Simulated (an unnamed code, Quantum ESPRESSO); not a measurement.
Records of electronic-structure calculations.

```
OsRu in the Bh ordering: electron–phonon coupling with Quantum ESPRESSO
1.0
     2.70848    0.00000    0.00000
    -1.35424    2.34561    0.00000
     0.00000    0.00000    4.28252
Os Ru
1 1
Direct
  0.33333 0.66667 0.25000
  0.66667 0.33333 0.75000
# method: DFT PBEsol, scalar-relativistic, plane waves, PAW (and 1 further level or step)
# program: the unnamed code and Quantum ESPRESSO 7.5
# settings of one run: cutoff 420 eV, 6×6×4 k-mesh, Gaussian occupations, smearing width 0.2 eV, 12×12×8 scattering mesh, electron occupations off, 2×2×2 q-mesh
# notes: The structure was built from a prototype and need not be the compound’s stable phase. The program’s warnings: phonon interpolation lacks quadrupole term. No spin–orbit coupling, which matters for Os. The structure is a hand-built model. In the run quoted no mode is imaginary at the wavevectors of the 2×2×2 mesh; wavevectors off that mesh are interpolated. Only scattering by harmonic phonons counts; impurities, grain boundaries and thermal expansion are left out. The structure was built by hand as an ordered model, and its stability against other phases was not tested.
# run: PBEsol, q 2×2×2, k 6×6×4, scattering 12×12×8 (Gaussian smearing of 0.2 eV)
# coupling constant λ: 0.557
# log mean phonon energy ħω_log: 18.4 meV
# states at the Fermi level: 0.677 states/eV/spin/cell
# resistivity at 300 K: 10.9, 10.9, 8.14 μΩ cm (xx, yy, zz)
# Drude plasma energy: 7.82, 7.82, 8.79 eV (xx, yy, zz)
# resistivity times mean free path: 6.03, 6.03, 4.51 × 10⁻¹⁶ Ω m² (xx, yy, zz)
# Hall coefficient at 300 K: 14, 14, 14 (field along x, y, z) × 10⁻¹¹ m³/C
# change between its two finest scattering meshes: λ 7 %, resistivity at 300 K 4 %
# time of that run: 44 s
# coupling λ by Gaussian sums at 0.2 eV, Quantum ESPRESSO, GBRV, cutoff 612 eV, q 2×2×2, k 8×8×6: 0.827
# coupling λ by Gaussian sums at 0.2 eV, Quantum ESPRESSO, GBRV, cutoff 476 eV, q 2×2×2, k 8×8×6: 0.821
```

Measured cost of this study's runs, whether or not they are used above (PBEsol, OsRu, 2 atoms), on shared hosts:

| program | run | k-mesh | cutoff | q-mesh | dense mesh | hardware | runs | wall time |
| --- | --- | --- | --- | --- | --- | --- | --- | --- |
| unnamed code | SCF | 9×9×4 | 420 eV | – | – | 4 threads of Arm Neoverse V2 | 1 | 1 s |
| unnamed code | cell relaxation | 12×12×8 | 420 eV | – | – | 4 threads of Arm Neoverse V2 | 2 | 3.9 to 6.2 s each |
| unnamed code | DFPT phonons and electron-phonon coupling | 6×6×4 | 420 eV | 2×2×2 | 12×12×8 | 4 threads of Arm Neoverse V2 | 1 | 44 s |

Each time is that of one step. Some steps read the files of earlier runs, which need not all be listed here.

[Logs are printed without paths, hosts, clocks, repeated set-up lines and the standing remarks that a program may print on its own settings, such as how far it seeks lower states.]

[Hosts, paths, dates, database ids (printed as entryN), source tags and the programs' standing remarks are cut or masked in the printed files.]
